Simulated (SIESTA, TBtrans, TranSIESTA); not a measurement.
# Green-function transport: 7 atomic layers of ZnSe(001), Se-terminated, between Al(100) leads (relaxed at zero bias, lead layers held)

Which level of theory is enough for the transmission of 7 atomic layers of ZnSe(001), Se-terminated, between Al(100) leads (relaxed at zero bias, lead layers held)? The current runs along the third cell vector; the first and last atoms are layers of the leads.

Main program and level: SIESTA 5.4.2, TranSIESTA 5.4.2 and TBtrans 5.4.2; PBE, numerical atomic orbitals (DZP), PseudoDojo norm-conserving files converted to PSML; other levels are named step by step, in the first sound run; inputs show where later runs differ.

This is a report of a sequence of runs, with most program output left out.

## Step 1: The starting structure

The cell holds 33 atoms: 26 Al, 4 Se and 3 Zn. Cell: a = 4.040 Å, b = 4.040 Å, c = 35.798 Å, α = 90.0°, β = 90.0°, γ = 90.0°. Regions: left electrode layer, 8 atoms (8 Al); scattering region, 17 atoms (10 Al, 4 Se and 3 Zn); right electrode layer, 8 atoms (8 Al). The structure's axis is c.

## Step 2: Relaxation with the leads held

The cell was put together by a script, and a conductance hangs on how the channel binds, so the channel relaxes first, in a cell of fixed length. The input lists the atoms that are held; the electrode layers are among them, since they must match the electrode run.

File RELAX.fdf:

```
SystemLabel RELAX
NumberOfAtoms 33
NumberOfSpecies 3
%block ChemicalSpeciesLabel
  1 13 Al
  2 34 Se
  3 30 Zn
%endblock ChemicalSpeciesLabel
LatticeConstant 1.0 Ang
%block LatticeVectors
  4.040000 0.000000 0.000000
  0.000000 4.040000 0.000000
  0.000000 0.000000 35.797717
%endblock LatticeVectors
AtomicCoordinatesFormat Ang
%block AtomicCoordinatesAndAtomicSpecies
  0.000000 0.000000 1.010000 1
  2.020000 2.020000 1.010000 1
  2.020000 0.000000 3.030000 1
  0.000000 2.020000 3.030000 1
  0.000000 0.000000 5.050000 1
  2.020000 2.020000 5.050000 1
  2.020000 0.000000 7.070000 1
  0.000000 2.020000 7.070000 1
  0.000000 0.000000 9.090000 1
  2.020000 2.020000 9.090000 1
  2.020000 0.000000 11.110000 1
  0.000000 2.020000 11.110000 1
  0.000000 0.000000 12.565919 2
  2.020000 0.000000 14.006899 3
  2.020000 2.020000 15.447879 2
  0.000000 2.020000 16.888859 3
  0.000000 0.000000 18.329838 2
  2.020000 0.000000 19.770818 3
  2.020000 2.020000 21.211798 2
  2.020000 0.000000 22.667717 1
  0.000000 2.020000 22.667717 1
  0.000000 0.000000 24.687717 1
  2.020000 2.020000 24.687717 1
  2.020000 0.000000 26.707717 1
  0.000000 2.020000 26.707717 1
  0.000000 0.000000 28.727717 1
  2.020000 2.020000 28.727717 1
  2.020000 0.000000 30.747717 1
  0.000000 2.020000 30.747717 1
  0.000000 0.000000 32.767717 1
  2.020000 2.020000 32.767717 1
  2.020000 0.000000 34.787717 1
  0.000000 2.020000 34.787717 1
%endblock AtomicCoordinatesAndAtomicSpecies
XC.Functional GGA
XC.Authors PBE
PAO.BasisSize DZP
PAO.EnergyShift 0.01 Ry
PAO.SplitNorm 0.15
Mesh.Cutoff 250 Ry
ElectronicTemperature 800 K
Spin non-polarized
MaxSCFIterations 70
SCF.MustConverge true
SCF.DM.Tolerance 0.001
SCF.H.Tolerance 0.01 eV
SCF.Mixer.Method Pulay
SCF.Mixer.Weight 0.05
SCF.Mixer.History 10
WriteMullikenPop 1
%block kgrid.MonkhorstPack
  4 0 0 0.0
  0 4 0 0.0
  0 0 1 0.0
%endblock kgrid.MonkhorstPack
Diag.ParallelOverK true
MD.TypeOfRun Broyden
MD.Steps 16
MD.MaxForceTol 0.08 eV/Ang
MD.MaxDispl 0.15 Ang
Geometry.Must.Converge false
WriteForces true
WriteMDXmol true
%block Geometry.Constraints
  atom [1 -- 8]
  atom [26 -- 33]
%endblock Geometry.Constraints
```

Launch:

```bash
> OMP_NUM_THREADS=1 mpirun -n 4 siesta RELAX.fdf > relax.out
```

It took 22 min on 4 MPI ranks of Arm Neoverse V1, shared host; peak memory 1.7 GiB.

The steps of the relaxation:

| step | energy less that of the first step (eV) |
| --- | --- |
| 1 | 0.0000 |
| 2 | -0.7983 |
| 3 | -1.9435 |
| 4 | -1.7606 |
| 5 | -2.2222 |
| 6 | -2.3021 |
| 7 | -2.3228 |
| 8 | -2.3892 |
| 9 | -2.3919 |
| 10 | -2.4049 |
| 11 | -2.4095 |

The atoms that moved most (Å):

```
atom     dx     dy      dz  length
Al20  0.000  0.000   0.439   0.439
Al11  0.000  0.000  -0.421   0.421
Al21  0.000  0.000   0.258   0.258
Al12  0.000  0.000  -0.246   0.246
Al23  0.000  0.000   0.221   0.221
Se13  0.000  0.000   0.206   0.206
Se19  0.000  0.000  -0.200   0.200
Zn18  0.000  0.000  -0.196   0.196
```

The relaxed structure:

```cif
data_structure
_symmetry_space_group_name_H-M 'P 1'
_symmetry_Int_Tables_number 1
_cell_length_a 4.0400
_cell_length_b 4.0400
_cell_length_c 35.7977
_cell_angle_alpha 90.000
_cell_angle_beta 90.000
_cell_angle_gamma 90.000
_cell_volume 584.28
loop_
_atom_site_label
_atom_site_type_symbol
_atom_site_fract_x
_atom_site_fract_y
_atom_site_fract_z
_atom_site_occupancy
Al1 Al 0.00000 0.00000 0.02821 1
Al2 Al 0.50000 0.50000 0.02821 1
Al3 Al 0.50000 0.00000 0.08464 1
Al4 Al 0.00000 0.50000 0.08464 1
Al5 Al 0.00000 0.00000 0.14107 1
Al6 Al 0.50000 0.50000 0.14107 1
Al7 Al 0.50000 0.00000 0.19750 1
Al8 Al 0.00000 0.50000 0.19750 1
Al9 Al 0.00000 0.00000 0.24895 1
Al10 Al 0.50000 0.50000 0.25041 1
Al11 Al 0.50000 0.00000 0.29861 1
Al12 Al 0.00000 0.50000 0.30349 1
Se13 Se 0.00000 0.00000 0.35678 1
Zn14 Zn 0.50000 0.00000 0.39667 1
Se15 Se 0.50000 0.50000 0.43431 1
Zn16 Zn 0.00000 0.50000 0.47175 1
Se17 Se 0.00000 0.00000 0.50918 1
Zn18 Zn 0.50000 0.00000 0.54683 1
Se19 Se 0.50000 0.50000 0.58696 1
Al20 Al 0.50000 0.00000 0.64549 1
Al21 Al 0.00000 0.50000 0.64042 1
Al22 Al 0.00000 0.00000 0.69428 1
Al23 Al 0.50000 0.50000 0.69583 1
Al24 Al 0.50000 0.00000 0.74833 1
Al25 Al 0.00000 0.50000 0.74845 1
Al26 Al 0.00000 0.00000 0.80250 1
Al27 Al 0.50000 0.50000 0.80250 1
Al28 Al 0.50000 0.00000 0.85893 1
Al29 Al 0.00000 0.50000 0.85893 1
Al30 Al 0.00000 0.00000 0.91536 1
Al31 Al 0.50000 0.50000 0.91536 1
Al32 Al 0.50000 0.00000 0.97179 1
Al33 Al 0.00000 0.50000 0.97179 1
```

This step gave:

- free energy: -31888.7259 eV
- Fermi energy: -3.909 eV
- orbitals: 467
- largest force component on a free atom: 0.07636 eV/Å
- geometry steps: 12

The path lists 11 of the run's 12 geometries; the energy of the last one is missing from the table. From the first geometry to the last the energy changes by -2.41 eV.

## Step 3: The electrode

This step: PBE, numerical atomic orbitals (DZP), PseudoDojo norm-conserving files converted to PSML; periodic bulk run (SIESTA 5.4.2).

System of this step: principal layer of the lead. The structure is cubic, space group Fm-3m (No. 225). Conventional cell: a = 4.040 Å, b = 4.040 Å, c = 4.040 Å, α = 90.00°, β = 90.00°, γ = 90.00°. Nearest to Al lie 12 Al at 2.86 Å.

First the electrode alone: a periodic run of one principal layer, saved for the self-energies. Its Fermi level is the reference for all that follows.

File ELEC.fdf:

```
SystemLabel ELEC
NumberOfAtoms 8
NumberOfSpecies 3
%block ChemicalSpeciesLabel
  1 13 Al
  2 34 Se
  3 30 Zn
%endblock ChemicalSpeciesLabel
LatticeConstant 1.0 Ang
%block LatticeVectors
  4.040000 0.000000 0.000000
  0.000000 4.040000 0.000000
  0.000000 0.000000 8.080000
%endblock LatticeVectors
AtomicCoordinatesFormat Ang
%block AtomicCoordinatesAndAtomicSpecies
  0.000000 0.000000 1.010000 1
  2.020000 2.020000 1.010000 1
  2.020000 0.000000 3.030000 1
  0.000000 2.020000 3.030000 1
  0.000000 0.000000 5.050000 1
  2.020000 2.020000 5.050000 1
  2.020000 0.000000 7.070000 1
  0.000000 2.020000 7.070000 1
%endblock AtomicCoordinatesAndAtomicSpecies
XC.Functional GGA
XC.Authors PBE
PAO.BasisSize DZP
PAO.EnergyShift 0.01 Ry
PAO.SplitNorm 0.15
Mesh.Cutoff 300 Ry
ElectronicTemperature 300 K
Spin non-polarized
MaxSCFIterations 200
SCF.MustConverge true
SCF.DM.Tolerance 0.0001
SCF.H.Tolerance 0.001 eV
SCF.Mixer.Method Pulay
SCF.Mixer.Weight 0.05
SCF.Mixer.History 10
WriteMullikenPop 1
%block kgrid.MonkhorstPack
  6 0 0 0.0
  0 6 0 0.0
  0 0 12 0.0
%endblock kgrid.MonkhorstPack
Diag.ParallelOverK true
TS.HS.Save true
TS.DE.Save true
```

Launch:

```bash
> OMP_NUM_THREADS=1 mpirun -n 4 siesta ELEC.fdf > dzp.lead.out
```

Elapsed: 21 s, on 4 MPI ranks; peak memory 1 GiB.

This step gave:

```
free energy                                    : -503.9436 eV
Fermi energy                                   : -4.674 eV
orbitals                                       : 104
largest coupling past the next principal layer : 0 eV
```

SIESTA lists orbital radii in bohr. The longest on the lead's atoms, 7.97 bohr, is 4.22 Å, so two such orbitals overlap up to 8.43 Å; the nearest atoms of layers two apart are 10.30 Å apart. The projectors of the pseudopotentials let the Hamiltonian reach a little farther than the overlap.

The open system couples each principal layer to its neighbours alone. The stored Hamiltonian has no element past the next layer.

## Step 4: Self-consistent junction, 0 V

This step: PBE, numerical atomic orbitals (DZP), PseudoDojo norm-conserving files converted to PSML; open system by non-equilibrium Green functions (TranSIESTA 5.4.2).

System of this step: 7 atomic layers of ZnSe(001), Se-terminated, between Al(100) leads as built, then relaxed. The cell holds 33 atoms: 26 Al, 4 Se and 3 Zn. Cell: a = 4.040 Å, b = 4.040 Å, c = 35.798 Å, α = 90.0°, β = 90.0°, γ = 90.0°. Regions: left electrode layer, 8 atoms (8 Al); scattering region, 17 atoms (10 Al, 4 Se and 3 Zn); right electrode layer, 8 atoms (8 Al). The structure's axis is c.

Now the junction itself. A periodic cycle gives a start, then the density is found from Green functions with open boundaries, summed on a complex contour that starts below the deepest valence shell.

File DEV.fdf:

```
SystemLabel DEV
NumberOfAtoms 33
NumberOfSpecies 3
%block ChemicalSpeciesLabel
  1 13 Al
  2 34 Se
  3 30 Zn
%endblock ChemicalSpeciesLabel
LatticeConstant 1.0 Ang
%block LatticeVectors
  4.040000 0.000000 0.000000
  0.000000 4.040000 0.000000
  0.000000 0.000000 35.797717
%endblock LatticeVectors
AtomicCoordinatesFormat Ang
%block AtomicCoordinatesAndAtomicSpecies
  0.000000 0.000000 1.010000 1
  2.020000 2.020000 1.010000 1
  2.020000 0.000000 3.030000 1
  0.000000 2.020000 3.030000 1
  0.000000 0.000000 5.050000 1
  2.020000 2.020000 5.050000 1
  2.020000 0.000000 7.070000 1
  0.000000 2.020000 7.070000 1
  0.000000 0.000000 8.911919 1
  2.020000 2.020000 8.964116 1
  2.020000 -0.000000 10.689500 1
  -0.000000 2.020000 10.864218 1
  0.000000 0.000000 12.771782 2
  2.020000 -0.000000 14.199817 3
  2.020000 2.020000 15.547150 2
  0.000000 2.020000 16.887430 3
  -0.000000 0.000000 18.227316 2
  2.020000 0.000000 19.575176 3
  2.020000 2.020000 21.011896 2
  2.020000 0.000000 23.107095 1
  0.000000 2.020000 22.925499 1
  -0.000000 -0.000000 24.853648 1
  2.020000 2.020000 24.908958 1
  2.020000 -0.000000 26.788421 1
  -0.000000 2.020000 26.792902 1
  0.000000 0.000000 28.727717 1
  2.020000 2.020000 28.727717 1
  2.020000 0.000000 30.747717 1
  0.000000 2.020000 30.747717 1
  0.000000 0.000000 32.767717 1
  2.020000 2.020000 32.767717 1
  2.020000 0.000000 34.787717 1
  0.000000 2.020000 34.787717 1
%endblock AtomicCoordinatesAndAtomicSpecies
XC.Functional GGA
XC.Authors PBE
PAO.BasisSize DZP
PAO.EnergyShift 0.01 Ry
PAO.SplitNorm 0.15
Mesh.Cutoff 300 Ry
ElectronicTemperature 300 K
Spin non-polarized
MaxSCFIterations 200
SCF.MustConverge true
SCF.DM.Tolerance 0.002
SCF.H.Tolerance 0.03 eV
TS.SCF.DM.Tolerance 0.0001
TS.SCF.H.Tolerance 2.205e-04 Ry
SCF.Mixer.Method Pulay
SCF.Mixer.Weight 0.05
SCF.Mixer.History 10
WriteMullikenPop 1
%block kgrid.MonkhorstPack
  6 0 0 0.0
  0 6 0 0.0
  0 0 2 0.0
%endblock kgrid.MonkhorstPack
%block TS.Elecs
  Left
  Right
%endblock TS.Elecs
%block TS.Elec.Left
  HS ELEC.TSHS
  DM-init bulk
  chemical-potential Left
  semi-inf-direction -A3
  electrode-position 1
  bulk true
  Eta 0.0001 eV
  Out-of-core true
  tbt.Out-of-core false
%endblock TS.Elec.Left
%block TS.Elec.Right
  HS ELEC.TSHS
  DM-init bulk
  chemical-potential Right
  semi-inf-direction +A3
  electrode-position end -1
  bulk true
  Eta 0.0001 eV
  Out-of-core true
  tbt.Out-of-core false
%endblock TS.Elec.Right
%block TS.ChemPots
  Left
  Right
%endblock TS.ChemPots
%block TS.ChemPot.Left
  mu V/2
  contour.eq
    begin
      C-Left
      T-Left
    end
%endblock TS.ChemPot.Left
%block TS.Contour.C-Left
  part circle
  from -150.0 eV + V/2 to -10 kT + V/2
  points 40
  method g-legendre
%endblock TS.Contour.C-Left
%block TS.Contour.T-Left
  part tail
  from prev to inf
  points 10
  method g-fermi
%endblock TS.Contour.T-Left
%block TS.ChemPot.Right
  mu -V/2
  contour.eq
    begin
      C-Right
      T-Right
    end
%endblock TS.ChemPot.Right
%block TS.Contour.C-Right
  part circle
  from -150.0 eV - V/2 to -10 kT - V/2
  points 40
  method g-legendre
%endblock TS.Contour.C-Right
%block TS.Contour.T-Right
  part tail
  from prev to inf
  points 10
  method g-fermi
%endblock TS.Contour.T-Right
TS.Elecs.Neglect.Principal true
TS.Contours.Eq.Pole 2.5 eV
%block TS.Contours.nEq
  neq
%endblock TS.Contours.nEq
%block TS.Contour.nEq.neq
  part line
  from -|V|/2 - 5 kT to |V|/2 + 5 kT
  delta 0.02 eV
  method mid-rule
%endblock TS.Contour.nEq.neq
Diag.ParallelOverK true
SaveElectrostaticPotential true
DM.UseSaveDM true
SolutionMethod transiesta
TS.Voltage 0 eV
TS.SCF.dQ.Converge false
TS.Contours.nEq.Eta 0.005 eV
```

Launch:

```bash
> OMP_NUM_THREADS=1 mpirun -n 4 siesta DEV.fdf > dzp.scf0.out
```

Wall time 42 min (4 MPI ranks); peak memory 1.9 GiB.

The cycle did not settle within its cap; gentler mixing or a higher electronic temperature are the usual first tries.

## Step 5: The junction at zero bias, case periodic cell

This step: PBE, numerical atomic orbitals (DZP), PseudoDojo norm-conserving files converted to PSML; periodic run of the junction (SIESTA 5.4.2).

Changed here: periodic cell. A periodic run needs no contour and no self-energies in its cycle; at zero bias it agrees with the open one where the leads screen well.

Changes to DEV.fdf since step 4:

```diff
@@ -60,6 +60,4 @@
 SCF.MustConverge true
-SCF.DM.Tolerance 0.002
-SCF.H.Tolerance 0.03 eV
-TS.SCF.DM.Tolerance 0.0001
-TS.SCF.H.Tolerance 2.205e-04 Ry
+SCF.DM.Tolerance 0.0001
+SCF.H.Tolerance 0.001 eV
 SCF.Mixer.Method Pulay
@@ -157,5 +155,3 @@
 DM.UseSaveDM true
-SolutionMethod transiesta
-TS.Voltage 0 eV
-TS.SCF.dQ.Converge false
-TS.Contours.nEq.Eta 0.005 eV
+SolutionMethod diagon
+TS.HS.Save true
```

Launch:

```bash
> OMP_NUM_THREADS=1 mpirun -n 4 siesta DEV.fdf > periodic.scf0.out
```

Wall time 6.3 min (4 MPI ranks); peak memory 1.9 GiB.

Counted from each run's Fermi level, the end layer's on-site energies lie 0.10 eV from those of the bulk electrode, a step that scatters a little.

## Step 6: Transmission at zero bias

This step: PBE, numerical atomic orbitals (DZP), PseudoDojo norm-conserving files converted to PSML; Hamiltonian of the periodic cell between leads' self-energies (TBtrans 5.4.2).

T(E) comes from the Green function of the saved Hamiltonian with both leads attached, energy by energy.

File TBT.fdf:

```
TS.Voltage 0 eV
TBT.HS DEV.TSHS
%block TBT.k
  12 0 0 0.0
  0 12 0 0.0
  0 0 1 0.0
%endblock TBT.k
%block TBT.Contour.line
  from -0.62 eV to 0.62 eV
  delta 0.04 eV
  method mid-rule
%endblock TBT.Contour.line
TBT.T.Bulk true
TBT.DOS.Gf true
TBT.T.Eig 0
TBT.Elecs.Eta 0.0001 eV
%include DEV.fdf
```

Launch:

```bash
> OMP_NUM_THREADS=1 mpirun -n 4 tbtrans TBT.fdf > periodic.tbt0.out
```

Elapsed: 87 s, on 4 MPI ranks; peak memory 0.25 GiB.

Numbers from this step:

* transmission at the Fermi level: 0.02803
* open channels of the lead: 3.173
* conductance: 0.03336 G₀
* conductance per area: 1.58e13 S/m²

One spin. Table of transmission by energy, zero at the Fermi level:

| energy (eV) | transmission |
| --- | --- |
| -0.600 | 0.0345 |
| -0.560 | 0.0381 |
| -0.520 | 0.0511 |
| -0.480 | 0.0559 |
| -0.440 | 0.0535 |
| -0.400 | 0.0561 |
| -0.360 | 0.0495 |
| -0.320 | 0.0474 |
| -0.280 | 0.0364 |
| -0.240 | 0.0328 |
| -0.200 | 0.0291 |
| -0.160 | 0.0283 |
| -0.120 | 0.0388 |
| -0.080 | 0.0474 |
| -0.040 | 0.0482 |
| 0.000 | 0.0280 |
| 0.040 | 0.0249 |
| 0.080 | 0.0312 |
| 0.120 | 0.0206 |
| 0.160 | 0.0442 |
| 0.200 | 0.0482 |
| 0.240 | 0.0503 |
| 0.280 | 0.0409 |
| 0.320 | 0.0398 |
| 0.360 | 0.0357 |
| 0.400 | 0.0328 |
| 0.440 | 0.0391 |
| 0.480 | 0.0347 |
| 0.520 | 0.0383 |
| 0.560 | 0.0488 |
| 0.600 | 0.0575 |

At the mean Fermi level; k in fractions of b1, b2. Transmission by k, the first 40 of 74 rows:

| k1 | k2 | weight | t |
| --- | --- | --- | --- |
| -0.4167 | 0 | 0.01389 | 0.1124 |
| -0.3333 | 0 | 0.01389 | 0.05791 |
| -0.25 | 0 | 0.01389 | 0.04543 |
| -0.1667 | 0 | 0.01389 | 0.06885 |
| -0.08333 | 0 | 0.01389 | 0.1435 |
| 0 | 0 | 0.006944 | 0.1901 |
| 0.5 | 0 | 0.006944 | 1.76e-6 |
| -0.4167 | 0.08333 | 0.01389 | 0.01816 |
| -0.3333 | 0.08333 | 0.01389 | 0.04113 |
| -0.25 | 0.08333 | 0.01389 | 0.03213 |
| -0.1667 | 0.08333 | 0.01389 | 0.04115 |
| -0.08333 | 0.08333 | 0.01389 | 0.1197 |
| 0 | 0.08333 | 0.01389 | 0.1344 |
| 0.08333 | 0.08333 | 0.01389 | 0.1197 |
| 0.1667 | 0.08333 | 0.01389 | 0.04115 |
| 0.25 | 0.08333 | 0.01389 | 0.03213 |
| 0.3333 | 0.08333 | 0.01389 | 0.04113 |
| 0.4167 | 0.08333 | 0.01389 | 0.01816 |
| 0.5 | 0.08333 | 0.01389 | 1.55e-5 |
| -0.4167 | 0.1667 | 0.01389 | 0.003093 |
| -0.3333 | 0.1667 | 0.01389 | 0.006751 |
| -0.25 | 0.1667 | 0.01389 | 0.006127 |
| -0.1667 | 0.1667 | 0.01389 | 0.004532 |
| -0.08333 | 0.1667 | 0.01389 | 0.04591 |
| 0 | 0.1667 | 0.01389 | 0.0675 |
| 0.08333 | 0.1667 | 0.01389 | 0.04591 |
| 0.1667 | 0.1667 | 0.01389 | 0.004532 |
| 0.25 | 0.1667 | 0.01389 | 0.006127 |
| 0.3333 | 0.1667 | 0.01389 | 0.006751 |
| 0.4167 | 0.1667 | 0.01389 | 0.003093 |
| 0.5 | 0.1667 | 0.01389 | 0.005932 |
| -0.4167 | 0.25 | 0.01389 | 0.006095 |
| -0.3333 | 0.25 | 0.01389 | 0.01466 |
| -0.25 | 0.25 | 0.01389 | 0.007921 |
| -0.1667 | 0.25 | 0.01389 | 0.006077 |
| -0.08333 | 0.25 | 0.01389 | 0.03891 |
| 0 | 0.25 | 0.01389 | 0.04636 |
| 0.08333 | 0.25 | 0.01389 | 0.03891 |
| 0.1667 | 0.25 | 0.01389 | 0.006077 |
| 0.25 | 0.25 | 0.01389 | 0.007921 |

Mulliken DOS an atom, one spin over height of the atomic layer and energy from the Fermi level.

Ten even steps from '_' (0.011 states/eV) to '@' (0.522 states/eV), each cell a mean:
```
--++::..______..::**++--
::==..__________..==--::
::==..__________..==--::
::==..________..::====::
::==::..______..::==--::
::==::..______..::==--::
::==::__________..----::
::==::__________::----::
::--..__________..----::
--++::..________::--::::
::--::__________::--::::
--==--..______..--==--::
==++--..____..::==##**==
--==::..____::--==@@##++
--==::__________::====--
--==::__________::====--
--==::__________::==----
::--..__________..----::
::--..__________..----::
::--..__________..----::
::--..__________..------
::--..__________::----::
```
Columns: height of the atomic layer (Å) from 8.94 to 26.8 (not evenly spaced); rows upwards: energy from the Fermi level (eV) from -0.6 to 0.6.

One spin. Table of open channels of the lead by energy, zero at the Fermi level:

| energy (eV) | open channels of the lead |
| --- | --- |
| -0.600 | 3.06 |
| -0.560 | 3.01 |
| -0.520 | 3.01 |
| -0.480 | 3.01 |
| -0.440 | 3.01 |
| -0.400 | 3.06 |
| -0.360 | 3.12 |
| -0.320 | 3.14 |
| -0.280 | 3.14 |
| -0.240 | 3.20 |
| -0.200 | 3.26 |
| -0.160 | 3.26 |
| -0.120 | 3.26 |
| -0.080 | 3.31 |
| -0.040 | 3.31 |
| 0.000 | 3.17 |
| 0.040 | 3.23 |
| 0.080 | 3.23 |
| 0.120 | 3.17 |
| 0.160 | 3.13 |
| 0.200 | 3.13 |
| 0.240 | 3.13 |
| 0.280 | 3.19 |
| 0.320 | 3.35 |
| 0.360 | 3.35 |
| 0.400 | 3.35 |
| 0.440 | 3.30 |
| 0.480 | 3.33 |
| 0.520 | 3.55 |
| 0.560 | 3.55 |
| 0.600 | 3.66 |

One spin; device region. The density of states, device by energy, zero at the Fermi level; read off at these points:

| energy (eV) | density of states, device (states/eV) |
| --- | --- |
| -0.600 | 2.08 |
| -0.560 | 2.04 |
| -0.520 | 2.16 |
| -0.480 | 2.10 |
| -0.440 | 1.98 |
| -0.400 | 2.03 |
| -0.360 | 2.06 |
| -0.320 | 2.41 |
| -0.280 | 2.38 |
| -0.240 | 2.62 |
| -0.200 | 2.62 |
| -0.160 | 2.64 |
| -0.120 | 5.89 |
| -0.080 | 3.28 |
| -0.040 | 2.97 |
| 0.000 | 2.18 |
| 0.040 | 2.05 |
| 0.080 | 2.72 |
| 0.120 | 2.05 |
| 0.160 | 2.10 |
| 0.200 | 2.28 |
| 0.240 | 2.17 |
| 0.280 | 2.19 |
| 0.320 | 2.49 |
| 0.360 | 2.29 |
| 0.400 | 2.18 |
| 0.440 | 2.72 |
| 0.480 | 2.13 |
| 0.520 | 2.17 |
| 0.560 | 2.38 |
| 0.600 | 3.53 |

The conductance is 0.0334 G0. That is a thermal mean; T at the Fermi level itself gives 0.0280 G0, and T(E) is not smooth near it. By hand: With G0 = 2e²/h = 77.48 µS, G = 0.0334 × 77.48 µS = 2.58 µS, a resistance of 387 kΩ a cell. Per area that is a resistance of 0.0632 Ω µm². The largest transmission lies at normal incidence, 0.19.

## Step 7: The junction at zero bias, case basis SZP, periodic cell

This step: PBE, numerical atomic orbitals (SZP), PseudoDojo norm-conserving files converted to PSML; periodic run of the junction (SIESTA 5.4.2).

Changed here: basis SZP, periodic cell. A smaller basis is cheaper as a rule and a larger one more complete; the conductance shows what that is worth. The electrode was run again at this level first.

Changes to DEV.fdf since step 5:

```diff
@@ -52,3 +52,3 @@
 XC.Authors PBE
-PAO.BasisSize DZP
+PAO.BasisSize SZP
 PAO.EnergyShift 0.01 Ry
```

Launch:

```bash
> OMP_NUM_THREADS=1 mpirun -n 4 siesta DEV.fdf > szp.scf0.out
```

Run time: 3.7 min. Hardware: 4 MPI ranks; peak memory 1.6 GiB.

Counted from each run's Fermi level, the end layer's on-site energies lie 0.10 eV from those of the bulk electrode, a step that scatters a little. The largest force on an atom between the electrode layers is 0.75 eV/Å.

(Part 1 of 2 ends here.)

[Logs are printed without paths, hosts, clocks, repeated set-up lines and the standing remarks that a program may print on its own settings, such as how far it seeks lower states.]

[Hosts, paths, dates, database ids (printed as entryN), source tags and the programs' standing remarks are cut or masked in the printed files.]
